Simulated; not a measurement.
Consider GaSe (GaSe-type monolayer).

The cell holds 4 atoms: 2 Ga and 2 Se. Its edges and angles: a = 3.817 Å, b = 3.817 Å, c = 32.800 Å, α = 90.0°, β = 90.0°, γ = 120.0°. Vacuum lies along c.

```xyz
4
Lattice="3.8168 0.0000 0.0000 -1.9084 3.3055 0.0000 0.0000 0.0000 32.8000" Properties=species:S:1:pos:R:3
Ga    0.0000    2.2037   17.6342
Ga    0.0000    2.2037   15.1658
Se    1.9084    1.1018   18.8049
Se    1.9084    1.1018   13.9951
```

The structure was relaxed with PBE. The runs that relaxed it are not among those shown. PAW set soft_2, made with PBE.

Gaps computed with an electronic-structure code without a self-energy: PBE 1.80 eV, PBE+SOC 1.78 eV and r2SCAN 2.27 eV.

Q: What gap should G0W0 on PBE give (6×6×1 mesh, 1084 empty bands, screening to 110 eV, default PAW files)?

About 3.19 eV: on its mesh the run moves the gap from 1.81 eV by +1.39 eV, and the mesh misses the edges by 0.02 eV. Among the scalar-relativistic levels given, r2SCAN is nearest (−0.92 eV). Bands and cutoff are finite, so the gap is not at the basis limit. The miss can reach some tenths of an eV and take either sign; the mesh is an error of its own. The mesh in the plane is coarse for a sheet; gap and any exciton binding can still move on denser ones. The many-body steps are scalar-relativistic: spin-orbit coupling is not in them.

Wall times in the study that this comes from, which may hold more runs than are used here (GaSe, 4 atoms), all on 1 × NVIDIA H100 80GB HBM3 (shared by up to 6 runs) with 3 threads of AMD EPYC 7R13 (Zen 3), shared host:

| run | level | k-mesh | cutoff | empty bands | screening cutoff | frequencies | runs | wall time |
| --- | --- | --- | --- | --- | --- | --- | --- | --- |
| cell relaxation | PBE | 6×6×1 | 420 eV | – | – | – | 1 | 12 s |
| SCF and bands | PBE | 6×6×1 | 420 eV | – | – | – | 1 | 7.6 s |
| G0W0 | PBE | 3×3×1 to 9×9×1 | 420 eV | 178 to 1991 | 33 eV to 165 eV | contour deformation; plasmon pole | 8 | 15 s to 3.2 min each |
| SCF and bands | HSE06 | 6×6×1 | 420 eV | – | – | – | 1 | 32 s |
| SCF and bands | PBE, spin-orbit | 9×9×1 | 420 eV | – | – | – | 1 | 14 s |
| SCF and bands | r2SCAN | 9×9×1 | 500 eV | – | – | – | 1 | 12 s |
| G0W0 | HSE06 | 6×6×1 | 420 eV | 503 | 66 eV | contour deformation | 1 | 97 s |
| G0W0 (altered settings) | PBE | 6×6×1 | 420 eV | 196 to 436 | 10 eV to 66 eV | contour deformation | 2 | 20 to 35 s each |
| SCF and optical response | PBE | 18×18×1 | 420 eV | – | – | – | 1 | 62 s |
| SCF and bands | PBE0 | 6×6×1 | 420 eV | – | – | – | 1 | 33 s |

[Paths, hosts, dates, memory and timing lines, banners, echoed tables and standing remarks are left out of the program output.]

[Logs are printed without paths, hosts, clocks, repeated set-up lines and the standing remarks that a program may print on its own settings, such as how far it seeks lower states.]

[Runs of the session that timed out or met a known fault of the program may be left out.]

[Cells called generated may have been cut or substituted from an entry of the Crystallography Open Database or the Materials Project.]

[Hosts, paths, dates, database ids (printed as entryN), source tags and the programs' standing remarks are cut or masked in the printed files.]
